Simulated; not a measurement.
# PtC (model cell, started as zinc blende): vibrational entropy S against temperature, fitted and tested on a withheld row

System: PtC (model cell, started as zinc blende), 1 Pt and 1 C in the cell, space group F-43m. Cell as run: a = 3.336, b = 3.336, c = 3.336 Å, angles 60.0, 60.0, 60.0°, 2 atoms. From the study “PtC (model cell, started as zinc blende): phonons and vibrational spectra”.

Method: DFT PBE, scalar-relativistic, plane waves, PAW. Settings shared by all rows: cutoff 420 eV, 16×16×16 k-mesh, 4×4×4 q-mesh, Methfessel-Paxton occupations, smearing width 0.15 eV. The program's warnings: phonon interpolation lacks quadrupole term. Spin-orbit coupling is left out, which can matter for the heavy elements here. The starting cell was built on a prototype and not taken from a measurement, so the phase need not exist. These are harmonic frequencies at zero temperature: anharmonic shifts, linewidths and thermal expansion are left out.

Harmonic thermodynamic functions per atom, from the density of states. Interpolated from a 4×4×4 q mesh.

Results; the value marked ? is withheld:

```
temperature (K)  vibrational entropy S (J/mol-atom/K)
              0                                  0.00
             50                                  5.62
            100                                 12.41
            200                                 21.83
            300                                 29.19
            400                                     ?
            500                                 40.14
            600                                 44.35
            700                                 47.98
            800                                 51.17
            900                                 54.01
           1000                                 56.57
```

Choose a law, fit it, and give the withheld vibrational entropy S (temperature = 400 K).

**Law.** At high temperature the harmonic entropy is S = 3R [ln(T/θ₀) + 1] + b/T², with kθ₀ the geometric mean of ħω, so S − 3R ln T is a straight line in 1/T² (3R = 24.943 J/(mol K), T in K). Only rows from 300 K up are used. In symbols, S − 3R ln T = c0 + c1 (10⁴/T²), with vibrational entropy S in J/mol-atom/K.

**Fit.** Least squares on 7 rows: the means are 0.0338953 for 10⁴/T² and -115.08 for S − 3R ln T; the sums about the means are Sxx = 0.00758787 and Sxy = 0.198132. So c1 = Sxy/Sxx = 26.1117 and c0 = -115.08 − c1 × 0.0338953 = -115.965.

```
temperature (K)    10⁴/T²  S − 3R ln T  computed     fit  computed − fit
            300   0.11111    -113.0817     29.19  29.208          -0.018
            500      0.04    -114.8735     40.14  40.093           0.047
            600  0.027778    -115.2112     44.35  44.322           0.028
            700  0.020408    -115.4262     47.98  47.974           0.006
            800  0.015625    -115.5669     51.17  51.180          -0.010
            900  0.012346    -115.6649     54.01  54.032          -0.022
           1000      0.01    -115.7329     56.57  56.599          -0.029
```

The intercept is 3R (1 − ln θ₀), so θ₀ = exp(1 − c0/3R) = 284 K, or 197 cm⁻¹.

**Prediction.** At temperature = 400 K, 10⁴/T² = 0.0625, the fit gives S − 3R ln T = -114.3330, so the law predicts 35.114 J/mol-atom/K. The computed value is 35.18 J/mol-atom/K, 0.066 above the prediction (0.2 % of it). The row lies between fitted rows, so this is an interpolation.

Run time: 8 min on 4 threads of Arm Neoverse V1, shared host (DFPT phonons, PBE, PtC, 2 atoms, k-mesh 16×16×16, cutoff 420 eV, q-mesh 4×4×4).

[Logs are printed without paths, hosts, clocks, repeated set-up lines and the standing remarks that a program may print on its own settings, such as how far it seeks lower states.]

[Hosts, paths, dates, database ids (printed as entryN), source tags and the programs' standing remarks are cut or masked in the printed files.]
